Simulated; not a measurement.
# Ionisation potential and electron affinity of WSeS (2H monolayer (Janus)), part 2 of 2

Aim: where the band edges of WSeS (2H monolayer (Janus)) lie below the vacuum, level by level.

Density functionals and G0W0, plane waves, PAW, Coulomb interaction cut off across the vacuum. Known limits of the many-body steps: not at the basis limit; coarse mesh for a sheet; no spin-orbit coupling.

So far. Step 5 (PBE0, 6×6×1 mesh): The gap stands +1.17 eV against PBEsol, and the conduction bottom moves to (0.333, 0.333, 0.000). Step 6 (G0W0@PBEsol, 102 bands, 6×6×1 mesh): The gap on the mesh goes from 1.83 eV to 2.42 eV, a correction of +0.59 eV. Between the two edge states, bare exchange in place of the xc potential would open the gap by 4.65 eV, and correlation takes back 4.06 eV.

### 7. G0W0@PBEsol, 256 bands, 6×6×1 mesh

Level of this step: G0W0 on PBEsol, plane waves, PAW; PAW set soft_1.

Bands and screening cutoff are moved together, since each hides the error of the other.

The input, input.yaml:

```yaml
crystal:
  lattice:
    - [3.2071974962, 0.0, 0.0]
    - [-1.6035987481, 2.7775145067, 0.0]
    - [0.0, 0.0, 29.7]
  atoms:
    - { symbol: W, position: [0.3333333333, 0.6666666667, 0.5029145149] }
    - { symbol: S, position: [0.6666666667, 0.3333333333, 0.5545391362] }
    - { symbol: Se, position: [0.6666666667, 0.3333333333, 0.4454608638] }
  periodic: [true, true, false]
kpoints:
  mp_grid: { grid: [6, 6, 1] }
hamiltonian:
  xc: pbesol
  pseudopotentials: { kind: paw, paw: { folder: soft_1 }, xc_functional: pbe }
scf:
  occupations: { method: fixed }
gw:
  n_empty_bands: 238
  ecut_chi: 54.0
  qp_bands: [v2, c2]
  qp_kpoints: band_edges
  screening: { model: contour_deformation }
```

On the command line:

```sh
$ dft run input.yaml --threads 8 --pin off --max-ram 17510MiB --backend cpu --events-out ev --progress --plain --runs-dir out
```

Numbers of over 12 decimals in the logs are rounded to 6 here.

The program printed:

```text
[...]
Crystal: 3 atoms, lattice volume = 264.569 Å³
Basis set: ecut = 420 eV, 5259 PW (Γ)
Bands: 22, of which v1, the nominal top of the filled ones, is band 18 counted from 1 (17 counted from 0)
Symmetry: 6 space group operations
[...]
k-points: 7 of 36 (time reversal used)
[...]
1    20     -2.6043   -14.1561    -3.5714   -18.5363  0.7302    -1.7707    -1.7956  root
[...]
6    17     -7.8083   -19.6668     2.7573   -16.7016  0.7072    -8.0177    -8.0161  root
     6    18     -5.4584   -18.6414     0.6639   -18.0485  0.7400    -5.3875    -5.3874  root
     6    19     -3.6286   -15.6056    -3.4601   -19.9345  0.7388    -2.7377    -2.7598  root
     6    20     -2.3676   -12.4122    -3.9741   -17.1885  0.7412    -1.5432    -1.5654  root
[key lines of the parts left out:]
SCF converged after 11 iterations
Free energy (F): -16568.884602 eV
Fermi energy:    -5.458432 eV
```

The job ended after 27 s (8 threads of AMD EPYC 9B14 (Zen 4), shared host; peak memory 3 GiB; 2.9 min of CPU time).

This step gave:

```
bands summed                                 : 256
plane waves in the screening matrix          : 209
G0W0 gap on the mesh                         : 2.488 eV
k of the valence top                         : 0.3333, 0.3333, 0
k of the conduction bottom                   : 0.1667, 0.1667, 0
starting gap on the mesh                     : 1.825 eV
least direct G0W0 gap on the computed points : 2.628 eV
```

Against the run with 6×6×1 mesh, 84 empty bands, screening to 27 eV, PAW set soft_1 files, the gap moves by +0.07 eV.

### 8. G0W0@PBEsol, 530 bands, 6×6×1 mesh

Edit input.yaml of step 7 so:

```diff
@@ -17,5 +17,6 @@
   occupations: { method: fixed }
+  convergence: { dr2_threshold: 1.0e-10 }
 gw:
-  n_empty_bands: 238
-  ecut_chi: 54.0
+  n_empty_bands: 512
+  ecut_chi: 90.0
   qp_bands: [v2, c2]
```

The program printed:

```text
[...]
Crystal: 3 atoms, lattice volume = 264.569 Å³
Basis set: ecut = 420 eV, 5259 PW (Γ)
Bands: 22, of which v1, the nominal top of the filled ones, is band 18 counted from 1 (17 counted from 0)
Symmetry: 6 space group operations
[...]
k-points: 7 of 36 (time reversal used)
[...]
1    20     -2.6040   -14.1561    -3.8279   -18.5363  0.7253    -2.0416    -2.0517  root
[...]
6    17     -7.8081   -19.6668     2.5110   -16.7016  0.7031    -8.2698    -8.2622  root
     6    18     -5.4582   -18.6414     0.4255   -18.0485  0.7361    -5.6261    -5.6255  root
     6    19     -3.6283   -15.6056    -3.7056   -19.9345  0.7335    -2.9948    -3.0051  root
     6    20     -2.3674   -12.4122    -4.1657   -17.1885  0.7378    -1.7449    -1.7568  root
[key lines of the parts left out:]
SCF converged after 14 iterations
Free energy (F): -16568.884602 eV
Fermi energy:    -5.458171 eV
```

Wall time 1.9 min (8 threads); peak memory 7.5 GiB; 14 min of CPU time.

This step gave:

- bands summed: 530
- plane waves in the screening matrix: 555
- G0W0 gap on the mesh: 2.515 eV
- k of the valence top: 0.3333, 0.3333, 0
- k of the conduction bottom: 0.1667, 0.1667, 0
- starting gap on the mesh: 1.825 eV
- least direct G0W0 gap on the computed points: 2.620 eV

Against the run with 6×6×1 mesh, 238 empty bands, screening to 54 eV, PAW set soft_1 files, the gap moves by +0.03 eV.

### 9. G0W0@PBEsol, 960 bands, 6×6×1 mesh

Edit input.yaml of step 8 so:

```diff
@@ -17,6 +17,5 @@
   occupations: { method: fixed }
-  convergence: { dr2_threshold: 1.0e-10 }
 gw:
-  n_empty_bands: 512
-  ecut_chi: 90.0
+  n_empty_bands: 942
+  ecut_chi: 135.0
   qp_bands: [v2, c2]
```

The program printed:

```text
[...]
Crystal: 3 atoms, lattice volume = 264.569 Å³
Basis set: ecut = 420 eV, 5259 PW (Γ)
Bands: 22, of which v1, the nominal top of the filled ones, is band 18 counted from 1 (17 counted from 0)
Symmetry: 6 space group operations
[...]
k-points: 7 of 36 (time reversal used)
[...]
1    20     -2.6043   -14.1561    -3.9946   -18.5363  0.7235    -2.2141    -2.2187  root
[...]
6    17     -7.8083   -19.6668     2.3439   -16.7016  0.7026    -8.4448    -8.4295  root
     6    18     -5.4584   -18.6414     0.2722   -18.0485  0.7345    -5.7812    -5.7791  root
     6    19     -3.6286   -15.6056    -3.8549   -19.9345  0.7310    -3.1489    -3.1546  root
     6    20     -2.3676   -12.4122    -4.2912   -17.1885  0.7369    -1.8753    -1.8825  root
[key lines of the parts left out:]
SCF converged after 11 iterations
Free energy (F): -16568.884602 eV
Fermi energy:    -5.458432 eV
```

Run time: 8.1 min. Hardware: 8 threads; peak memory 15 GiB.

This step gave:

| Quantity | Value |
| --- | --- |
| bands summed | 960 |
| plane waves in the screening matrix | 855 |
| G0W0 gap on the mesh | 2.534 eV |
| k of the valence top | 0.3333, 0.3333, 0 |
| k of the conduction bottom | 0.1667, 0.1667, 0 |
| starting gap on the mesh | 1.825 eV |
| least direct G0W0 gap on the computed points | 2.624 eV |

Against the run with 6×6×1 mesh, 512 empty bands, screening to 90 eV, PAW set soft_1 files, the gap moves by +0.019 eV.

### 10. Edges on one scale

Energies in eV below the vacuum level of the top face. Times are wall times on 8 threads of AMD EPYC 9B14 (Zen 4), shared host, good to a factor of about two.

| level | mesh | ionisation potential | electron affinity | difference | time |
| --- | --- | --- | --- | --- | --- |
| PBEsol | 9×9×1 | 5.82 | 3.99 | 1.83 | 2.1 s |
| r2SCAN | 9×9×1 | 5.97 | 4.01 | 1.96 | 2.8 s |
| HSE06 | 6×6×1 | 6.17 | 3.84 | 2.34 | 25 s |
| PBE0 | 6×6×1 | 6.51 | 3.52 | 3.00 | 24 s |
| G0W0@PBEsol, 102 bands | 6×6×1 | 5.34 | 2.92 | 2.42 | 8.6 s |
| G0W0@PBEsol, 256 bands | 6×6×1 | 5.74 | 3.25 | 2.49 | 27 s |
| G0W0@PBEsol, 530 bands | 6×6×1 | 5.98 | 3.46 | 2.52 | 1.9 min |
| G0W0@PBEsol, 960 bands | 6×6×1 | 6.13 | 3.60 | 2.53 | 8.1 min |

### 11. Outcome

| Property | Result |
| --- | --- |
| PBEsol | IP 5.82 eV, EA 3.99 eV |
| r2SCAN | IP 5.97 eV, EA 4.01 eV |
| HSE06 | IP 6.17 eV, EA 3.84 eV |
| PBE0 | IP 6.51 eV, EA 3.52 eV |
| G0W0@PBEsol, 960 bands (short of the band limit) | IP 6.13 eV, EA 3.60 eV |
| estimated G0W0 limit | IP 6.32 eV, EA 3.77 eV |
| known limits | not at the basis limit; coarse mesh for a sheet; no spin-orbit coupling |

What this shows: From 102 to 960 bands the ionisation potential grows by +0.80 eV while the gap changes by +0.11 eV. A line in one over the bands estimates limits of 6.32 eV and 3.77 eV; the pair below gives 6.20 eV for the first, so the estimate is still climbing and is likely low. Against PBEsol, G0W0 at that limit moves the valence edge by −0.50 eV and the conduction edge by +0.23 eV. The sheet has a dipole: the vacuum levels of its two faces differ (by 0.71 eV in one of the runs), so the bottom face's values shift. Absolute G0W0 levels, the valence edge above all, usually converge more slowly with bands than the gap, and all values hold for this one mesh. The mesh in the plane is coarse for a sheet; gap and any exciton binding can still move on denser ones. The many-body steps are scalar-relativistic: spin-orbit coupling is not in them.

[Paths, hosts, dates, memory and timing lines, banners, echoed tables and standing remarks are left out of the program output.]

[Logs are printed without paths, hosts, clocks, repeated set-up lines and the standing remarks that a program may print on its own settings, such as how far it seeks lower states.]

[Runs of the session that timed out or met a known fault of the program may be left out.]

[Cells called generated may have been cut or substituted from an entry of the Crystallography Open Database or the Materials Project.]

[Hosts, paths, dates, database ids (printed as entryN), source tags and the programs' standing remarks are cut or masked in the printed files.]
